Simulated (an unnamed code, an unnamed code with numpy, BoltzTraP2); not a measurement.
# Band extrema and thermoelectric coefficients of NaLiCl2 (invented, alpha-NaFeO2 type), part 3 of 3

Aim: where do the bands of NaLiCl2 (invented, alpha-NaFeO2 type) have their extrema, how heavy are electrons and holes, and what Seebeck coefficient follows?

unnamed code; DFT PBEsol, scalar-relativistic, plane waves, PAW.

So far, gap on the ground-state mesh (eV): step 2 (a first look on a coarse mesh) 5.41; step 3 (relaxing cell and atoms, k-mesh 9×9×9, smearing width 0.02 eV) 5.47; step 8 (k-mesh 9×9×9, smearing width 0.01 eV, other band count) 5.47.

### 9. Transport from the interpolated bands

Boltzmann transport with one relaxation time: doping only moves the chemical potential, and τ drops out of the Seebeck and Hall coefficients.

This step: DFT PBEsol, scalar-relativistic, plane waves, PAW (unnamed code with numpy post-processing).

This step gave:

- hole density-of-states mass at 300 K: 8.46 m_e, all valleys
- electron density-of-states mass at 300 K: 0.429 m_e, all valleys; rough where light
- gap used: 5.467 eV

Rigid bands, constant relaxation time; rows that the mesh does not resolve are left out; y agrees with x. Transport, by row, the first 40 of 48 rows:

```csv
T (K),"doping (cm^-3, + holes)",mu - E_VBM (eV),S x (uV/K),S z (uV/K),sigma/tau x (1/(Ω m s)),sigma/tau z (1/(Ω m s)),kappa_e/tau x (W/(m K s)),kappa_e/tau z (W/(m K s)),S² sigma/tau x (W/(m K² s)),S² sigma/tau z (W/(m K² s)),"R_H, B along z (cm³/C)",Lorenz number (1e-8 V²/K²),conductivity mass (m_e),minority/majority carriers,mean S with tau ~ 1/DOS (uV/K)
300,-1.00e21,6.175,-14.8,-13.2,4.50e19,4.57e19,3.29e14,3.32e14,9.88e9,8.01e9,-0.00602,2.43,0.623,1.10e-104,-2.5
300,-3.00e20,5.818,-30.3,-29.5,1.64e19,1.72e19,1.18e14,1.24e14,1.50e10,1.50e10,-0.0207,2.4,0.508,3.80e-98,-14.9
300,-1.00e20,5.641,-59.8,-59.8,5.92e18,6.33e18,4.08e13,4.34e13,2.12e10,2.26e10,-0.0624,2.29,0.465,1.10e-94,-36.8
300,-3.00e19,5.54,-119.1,-119.4,1.85e18,1.97e18,1.16e13,1.24e13,2.63e10,2.81e10,-0.208,2.09,0.446,1.70e-92,-85.5
300,-1.00e19,5.489,-195.4,-195.4,6.27e17,6.67e17,3.67e12,3.92e12,2.39e10,2.55e10,-0.624,1.95,0.44,3.80e-91,-154.3
300,-3.00e18,5.449,-291.8,-291.6,1.89e17,2.02e17,1.07e12,1.14e12,1.61e10,1.71e10,-2.08,1.88,0.437,6.00e-90,-246.7
300,-1.00e18,5.418,-384.3,-384,6.31e16,6.73e16,3.52e11,3.77e11,9.32e9,9.92e9,-6.25,1.86,0.437,5.90e-89,-337.8
300,-1.00e17,5.357,-581.7,-581.3,6.32e15,6.73e15,3.50e10,3.75e10,2.14e9,2.28e9,-62.5,1.85,0.436,6.20e-87,-534.6
300,1.00e17,0.2256,955.6,976.7,1.20e15,8.30e14,6.25e9,4.13e9,1.09e9,7.92e8,51.5,1.72,2.62,6.20e-87,916.3
300,1.00e18,0.1661,757.2,778.3,1.20e16,8.30e15,6.25e10,4.13e10,6.85e9,5.03e9,5.15,1.72,2.62,6.20e-89,717.9
300,3.00e18,0.1377,662.6,683.6,3.59e16,2.49e16,1.88e11,1.24e11,1.57e10,1.16e10,1.72,1.72,2.62,6.90e-90,623.3
300,1.00e19,0.1064,559,579.9,1.20e17,8.31e16,6.25e11,4.13e11,3.73e10,2.79e10,0.515,1.72,2.63,6.20e-91,519.7
300,3.00e19,0.0777,464.6,485.3,3.58e17,2.50e17,1.88e12,1.24e12,7.73e10,5.88e10,0.171,1.72,2.63,6.80e-92,425.5
300,1.00e20,0.0456,362,381.7,1.19e18,8.36e17,6.26e12,4.17e12,1.56e11,1.22e11,0.0513,1.73,2.63,5.90e-93,323.4
300,3.00e20,0.0143,270.4,287.5,3.52e18,2.54e18,1.89e13,1.27e13,2.57e11,2.10e11,0.0169,1.76,2.65,5.90e-94,233.4
300,1.00e21,-0.0267,175.9,185.9,1.14e19,8.68e18,6.36e13,4.50e13,3.52e11,3.00e11,0.00495,1.83,2.69,3.60e-95,143
600,-1.00e21,6.17,-29.8,-26.3,4.47e19,4.52e19,6.46e14,6.40e14,3.98e10,3.14e10,-0.00602,2.39,0.628,2.60e-52,-5.4
600,-3.00e20,5.811,-59.9,-58.7,1.62e19,1.70e19,2.22e14,2.33e14,5.80e10,5.86e10,-0.0207,2.28,0.514,9.10e-49,-31.4
600,-1.00e20,5.628,-111.3,-110.7,5.81e18,6.20e18,7.34e13,7.75e13,7.21e10,7.59e10,-0.0624,2.1,0.474,9.40e-47,-74.7
600,-3.00e19,5.512,-192.8,-192.7,1.80e18,1.92e18,2.10e13,2.23e13,6.71e10,7.14e10,-0.208,1.94,0.458,2.90e-45,-149.3
600,-1.00e19,5.439,-279.9,-279.9,6.08e17,6.48e17,6.84e12,7.26e12,4.76e10,5.08e10,-0.625,1.87,0.454,3.70e-44,-233.2
600,-3.00e18,5.37,-380.9,-380.9,1.83e17,1.95e17,2.03e12,2.16e12,2.66e10,2.83e10,-2.08,1.85,0.452,4.60e-43,-332.8
600,-1.00e18,5.312,-474.8,-474.8,6.11e16,6.51e16,6.75e11,7.16e11,1.38e10,1.47e10,-6.25,1.84,0.451,4.30e-42,-426.2
600,-1.00e17,5.192,-672.8,-672.8,6.11e15,6.51e15,6.74e10,7.15e10,2.77e9,2.95e9,-62.5,1.83,0.451,4.30e-40,-624
600,1.00e17,0.5056,1045,1047,1.07e15,8.12e14,1.11e10,7.55e9,1.17e9,8.91e8,45.1,1.68,2.86,4.30e-40,1002
600,1.00e18,0.3865,846.7,848.7,1.07e16,8.12e15,1.11e11,7.55e10,7.67e9,5.85e9,4.51,1.68,2.86,4.30e-42,803.5
600,3.00e18,0.3297,752.1,754.1,3.21e16,2.44e16,3.34e11,2.26e11,1.82e10,1.39e10,1.5,1.68,2.86,4.80e-43,708.8
600,1.00e19,0.2674,648.4,650.3,1.07e17,8.12e16,1.11e12,7.55e11,4.50e10,3.44e10,0.451,1.68,2.86,4.30e-44,605.1
600,3.00e19,0.2104,553.8,555.7,3.21e17,2.44e17,3.34e12,2.27e12,9.84e10,7.53e10,0.15,1.68,2.86,4.80e-45,510.6
600,1.00e20,0.1474,450.4,452.1,1.07e18,8.12e17,1.11e13,7.57e12,2.17e11,1.66e11,0.0449,1.69,2.87,4.20e-46,407.3
600,3.00e20,0.0885,356.8,357.7,3.19e18,2.43e18,3.35e13,2.29e13,4.06e11,3.11e11,0.0149,1.7,2.88,4.50e-47,313.9
600,1.00e21,0.0192,256.5,255.4,1.05e19,8.06e18,1.13e14,7.77e13,6.89e11,5.26e11,0.00434,1.74,2.91,3.60e-48,214.4
900,-1.00e21,6.161,-45.2,-39.2,4.43e19,4.44e19,9.43e14,9.07e14,9.05e10,6.83e10,-0.00601,2.34,0.636,1.00e-34,-8.9
900,-3.00e20,5.798,-87.5,-85.5,1.59e19,1.67e19,3.11e14,3.21e14,1.22e11,1.22e11,-0.0207,2.16,0.524,3.70e-32,-48.9
900,-1.00e20,5.605,-151.9,-150.6,5.67e18,6.02e18,1.02e14,1.07e14,1.31e11,1.37e11,-0.0624,1.99,0.487,1.40e-30,-107.4
900,-3.00e19,5.468,-242,-241.2,1.75e18,1.86e18,2.98e13,3.12e13,1.03e11,1.08e11,-0.208,1.88,0.473,2.60e-29,-193.3
900,-1.00e19,5.369,-332.4,-331.6,5.89e17,6.26e17,9.80e12,1.03e13,6.50e10,6.89e10,-0.625,1.84,0.469,2.80e-28,-282
900,-3.00e18,5.271,-434.6,-433.9,1.77e17,1.88e17,2.93e12,3.07e12,3.35e10,3.55e10,-2.08,1.83,0.467,3.30e-27,-383.5
900,-1.00e18,5.184,-528.8,-528.1,5.91e16,6.29e16,9.74e11,1.02e12,1.65e10,1.75e10,-6.25,1.82,0.467,3.10e-26,-477.6
900,-1.00e17,5.005,-727,-726.3,5.91e15,6.29e15,9.73e10,1.02e11,3.13e9,3.32e9,-62.5,1.82,0.467,3.10e-24,-675.7
```

Mean of the diagonal. The Seebeck coefficient by p-type doping:

```csv
p-type doping (cm^-3),300 K (μV/K),600 K (μV/K),900 K (μV/K)
1.0e17,963,1046,1094
1.0e18,764,847,895
3.0e18,670,753,801
1.0e19,566,649,697
3.0e19,472,554,602
1.0e20,369,451,499
3.0e20,276,357,404
1.0e21,179,256,302
```

Density of states against energy, zero at the valence-band maximum; read off at these points:

energy (eV), density of states (states/eV/cell) and a bar:
```
    -1.40       3.26 ###########
    -1.20       3.80 ############
    -1.00       4.13 #############
    -0.86       6.58 #####################
    -0.80       5.41 #################
    -0.60       7.93 ##########################
    -0.54       8.70 ############################
    -0.40       8.68 ############################
    -0.34       9.29 ##############################
    -0.20       5.76 ###################
     0.00       0.85 ###
     0.20       0.00 
     0.40       0.00 
     0.60       0.00 
     0.80       0.00 
     1.00       0.00 
     1.20       0.00 
     1.40       0.00 
     1.60       0.00 
     1.80       0.00 
     2.00       0.00 
     2.20       0.00 
     2.40       0.00 
     2.60       0.00 
     2.80       0.00 
     3.00       0.00 
     3.20       0.00 
     3.40       0.00 
     3.60       0.00 
     3.80       0.00 
     4.00       0.00 
     4.20       0.00 
     4.40       0.00 
     4.60       0.00 
     4.80       0.00 
     5.00       0.00 
     5.20       0.00 
     5.40       0.00 
     5.60       0.06 
     5.80       0.10 
     6.00       0.15 
     6.20       0.21 #
     6.40       0.28 #
     6.60       0.41 #
     6.80       0.83 ###
```

Settings: bands on 18×18×18 points, 3241 star functions (5 a point), sums on 120×120×120; no shift of the gap.

The thermal density-of-states mass of electrons, 0.43 mₑ, agrees with 0.42 mₑ from the curvature and the valley count.

### 10. The same bands in BoltzTraP2

BoltzTraP2 reads the same dense bands, as an independent check.

This step: DFT PBEsol, scalar-relativistic, plane waves, PAW; rigid bands, constant relaxation time (BoltzTraP2 26.3.1).

The run is started by

```console
$ btp2 -vv -n 2 interpolate -m 8 -e -0.17 -E 0.17 boltztrap.boltztrap
$ btp2 -vv -n 2 integrate interpolation.bt2 300:1000:300
```

Numbers of over 12 decimals in the logs are rounded to 6 here.

Log:

```text
[... loader messages cut ...]
INFO    │ successfully loaded a VASP calculation
INFO    │ Fermi energy: 0.159428
INFO    │ Number of independent second-order linear response tensors: 2
INFO    │ Nvalence (before BANDANA) = 26.0
INFO    │ BANDANA output
INFO    │ 7 -0.033332 -0.00014032 True
INFO    │ 8 -0.029013 0.049186 True
INFO    │ 9 -0.00759173 0.052449 True
INFO    │ 10 0.00574181 0.058376 True
INFO    │ 11 0.025567 0.058971 True
INFO    │ 12 0.037552 0.058971 True
INFO    │ 13 0.259884 0.379048 True
INFO    │ 14 0.308502 0.397299 True
INFO    │ Nvalence (after BANDANA chops off low and high lying bands) = 12.0
INFO    │ there are 580 irreducible k points in the input
INFO    │ 4640 irreducible k points have been requested
INFO    │ 12 unique rotations
INFO    │ 55680 total k points in the sphere
INFO    │ 4854 irreducible k points have been generated
INFO    │ the interpolation took 1.53 s
INFO    │ about to save the results to <dir>
INFO    │ saving the results took 0.182 s
INFO    │ successfully loaded a BT2 calculation
INFO    │ Fermi energy: 0.159428
INFO    │ sucessfully loaded interpolation.bt2
INFO    │ rebuilding the bands took 1.15 s
INFO    │ computing the DOS took 0.811 s
INFO    │ smoothing the DOS took 0.000609 s
INFO    │ Temperatures: [300. 600. 900.]
INFO    │ Fermi level from DFT: 0.159428
INFO    │ Refined Fermi level: 0.159450
INFO    │ Intrinsic chemical potential for each T: [0.15945024 0.15945024 0.15945024]
INFO    │ Chemical potentials: [-6.95426943e-03 -6.47950621e-03 -6.00474298e-03 -5.52997975e-03
INFO    │  ...
INFO    │ computing the FD moments took 0.216 s
INFO    │ trace output file: interpolation.trace
INFO    │ conductivity/seebeck output file: interpolation.condtens
INFO    │ Hall coefficient output file: interpolation.halltens
INFO    │ JSON output file: interpolation.btj
```

Run time: 7.1 s. Hardware: 2 threads of Arm Neoverse V2, shared host; peak memory 0.83 GiB.

Resolved: 1.6 or more steps of the interpolation mesh to the thermal or Fermi wavevector, and some 400 points in the thermal shell; interpolated between the rows of .condtens and .halltens to the stated doping; y agrees with x. Transport, by row:

```csv
T (K),"doping (cm^-3, + holes)",mu - E_VBM (eV),S x (uV/K),S z (uV/K),sigma/tau x (1/(Ω m s)),sigma/tau z (1/(Ω m s)),kappa_e/tau x (W/(m K s)),kappa_e/tau z (W/(m K s)),"R_H xyz, B along z (cm³/C)",resolved by the mesh
300,-1.00e21,6.175,-14.8,-13.3,4.47e19,4.55e19,3.32e14,3.32e14,-0.00607,yes
300,-3.00e20,5.818,-31.1,-28.2,1.62e19,1.72e19,1.18e14,1.25e14,-0.0208,yes
300,-1.00e20,5.641,-59.6,-58,5.88e18,6.30e18,4.10e13,4.37e13,-0.0628,yes
300,-3.00e19,5.541,-118,-121.1,1.88e18,2.00e18,1.16e13,1.22e13,-0.205,yes
300,-1.00e19,5.49,-195.8,-198.7,6.40e17,6.66e17,3.67e12,3.90e12,-0.611,yes
300,-1.00e18,5.419,-385.4,-386.6,6.42e16,6.68e16,3.53e11,3.80e11,-6.14,yes
300,1.00e18,0.1663,757,777.4,1.19e16,8.27e15,6.17e10,4.12e10,5.19,yes
300,1.00e19,0.1066,558.9,579.2,1.19e17,8.28e16,6.23e11,4.16e11,0.518,yes
300,3.00e19,0.0779,464.5,484.6,3.56e17,2.49e17,1.87e12,1.25e12,0.172,yes
300,1.00e20,0.0457,361.9,381.1,1.18e18,8.34e17,6.25e12,4.20e12,0.0515,yes
300,3.00e20,0.0144,270.1,287.1,3.51e18,2.53e18,1.89e13,1.28e13,0.017,yes
300,1.00e21,-0.0268,175.8,185.8,1.14e19,8.66e18,6.38e13,4.51e13,0.00496,yes
600,-1.00e21,6.17,-29.7,-26.3,4.47e19,4.52e19,6.47e14,6.40e14,-0.00602,yes
600,-3.00e20,5.811,-60,-58.7,1.62e19,1.70e19,2.23e14,2.33e14,-0.0207,yes
600,-1.00e20,5.628,-111.4,-110.5,5.81e18,6.19e18,7.36e13,7.79e13,-0.0624,yes
600,-3.00e19,5.513,-192.2,-192.8,1.81e18,1.93e18,2.11e13,2.21e13,-0.207,yes
600,-1.00e19,5.439,-279.4,-280.7,6.13e17,6.50e17,6.86e12,7.18e12,-0.619,yes
600,-1.00e18,5.313,-474.4,-475.8,6.17e16,6.52e16,6.76e11,7.08e11,-6.19,yes
600,1.00e18,0.3866,846.5,848.6,1.07e16,8.11e15,1.10e11,7.50e10,4.52,yes
600,1.00e19,0.2674,648.3,650.3,1.07e17,8.11e16,1.11e12,7.55e11,0.452,yes
600,3.00e19,0.2104,553.8,555.7,3.20e17,2.43e17,3.34e12,2.27e12,0.15,yes
600,1.00e20,0.1474,450.4,452,1.07e18,8.11e17,1.11e13,7.57e12,0.045,yes
600,3.00e20,0.0886,356.8,357.7,3.19e18,2.43e18,3.35e13,2.29e13,0.0149,yes
600,1.00e21,0.0192,256.6,255.4,1.05e19,8.05e18,1.13e14,7.77e13,0.00434,yes
900,-1.00e21,6.16,-45.1,-39.2,4.43e19,4.43e19,9.46e14,9.08e14,-0.00601,yes
900,-3.00e20,5.798,-87.7,-85.6,1.59e19,1.67e19,3.11e14,3.21e14,-0.0207,yes
900,-1.00e20,5.605,-152,-150.7,5.68e18,6.02e18,1.02e14,1.07e14,-0.0624,yes
900,-3.00e19,5.468,-241.8,-241.2,1.76e18,1.86e18,2.99e13,3.11e13,-0.208,yes
900,-1.00e19,5.37,-332,-331.9,5.91e17,6.27e17,9.84e12,1.02e13,-0.622,yes
900,-1.00e18,5.185,-528.4,-528.4,5.94e16,6.30e16,9.77e11,1.02e12,-6.22,yes
900,1.00e18,0.6279,897.2,891,9.90e15,7.43e15,1.40e11,9.18e10,4.11,yes
900,1.00e19,0.4493,699,692.7,9.90e16,7.42e16,1.41e12,9.24e11,0.41,yes
900,3.00e19,0.3639,604.4,598.1,2.97e17,2.23e17,4.25e12,2.77e12,0.137,yes
900,1.00e20,0.27,500.9,494.4,9.88e17,7.42e17,1.42e13,9.26e12,0.0409,yes
900,3.00e20,0.1831,406.7,400,2.96e18,2.22e18,4.25e13,2.78e13,0.0136,yes
900,1.00e21,0.084,304.8,297.2,9.76e18,7.32e18,1.42e14,9.29e13,0.004,yes
```

Where its mesh resolves the carriers it lies within 2 µV/K of the own sums, in the mean over directions.

### 11. Transport again, with the gap or the interpolation changed

Another number of star functions tests whether the interpolation has settled.

This step: DFT PBEsol, scalar-relativistic, plane waves, PAW (unnamed code with numpy post-processing).

This step gave:

```yaml
hole_density_of_states_mass_at_300_k: 8.48 m_e, all valleys
```

Mean of the diagonal. Seebeck coefficient against n-type doping:

```csv
n-type doping (cm^-3),300 K (μV/K),600 K (μV/K),900 K (μV/K)
1.0e17,-582,-673,-727
1.0e18,-384,-475,-528
3.0e18,-292,-381,-434
1.0e19,-195,-280,-332
3.0e19,-119,-193,-242
1.0e20,-60,-111,-152
3.0e20,-30.3,-59.5,-86.8
1.0e21,-15.1,-28.8,-43.3
```

Mean of the diagonal. The Seebeck coefficient by p-type doping:

```csv
p-type doping (cm^-3),300 K (μV/K),600 K (μV/K),900 K (μV/K)
1.0e17,962,1046,1094
1.0e18,764,847,895
3.0e18,669,753,800
1.0e19,566,649,697
3.0e19,471,554,602
1.0e20,368,451,499
3.0e20,276,357,404
1.0e21,179,256,302
```

Settings: bands on 18×18×18 points, 673 star functions (1 a point), sums on 70×70×70; no shift of the gap.

For p-type 1e18 cm⁻³ at 900 K the Seebeck coefficient goes from 895 to 895 µV/K.

### 12. Summary of results

```
gap                                                      : 5.467 eV, direct
valence-band maximum                                     : Γ
conduction-band minimum                                  : Γ
electron masses (mₑ)                                     : 0.407, 0.432, 0.433
hole masses along [100], from the top branch down (mₑ)   : 4.6, 0.517, 17.3
hole masses along [001], from the top branch down (mₑ)   : 5.44, 5.44, 0.452
Seebeck coefficient at 300 K, n-type 1e19 cm⁻³ (x, y, z) : -195, -195, -195 µV/K
Seebeck coefficient at 300 K, p-type 1e19 cm⁻³ (x, y, z) : 559, 559, 580 µV/K
```

**Reading.** NaLiCl2 (invented, alpha-NaFeO2 type) has a direct gap of 5.47 eV at this level, from Γ to Γ, with conductivity masses of 0.42 mₑ (from the curvature) for electrons and 2.6 mₑ (thermal average) for holes. The conduction valley is nearly isotropic. The valence top is 2-fold degenerate, so holes have several branches whose masses depend on direction. At 1e20 cm⁻³ and 300 K the power factor over τ is larger for holes, by a factor of 6.7; equal relaxation times are assumed, which favours heavy bands. BoltzTraP2 and the finer own interpolation differ by 0 µV/K in the median over 36 shared points, 2 at most. Between 1e17 and 1e18 cm⁻³ the Seebeck coefficient of holes falls by 198 µV/K, the (k/e) ln 10 = 198 µV/K a decade of a non-degenerate gas. Holes in wide-gap halides tend to trap themselves and hop, and such crystals are hard to dope, so the p-type rows are formal. Semilocal functionals usually give gaps that are too small, and light masses that are too light along with them. The structure was built on a prototype and is not known to exist; its stability against other structures was not tested.

[Launcher and loader lines and one remark on files are left out of these logs.]

[Logs are printed without paths, hosts, clocks, repeated set-up lines and the standing remarks that a program may print on its own settings, such as how far it seeks lower states.]

[Hosts, paths, dates, database ids (printed as entryN), source tags and the programs' standing remarks are cut or masked in the printed files.]
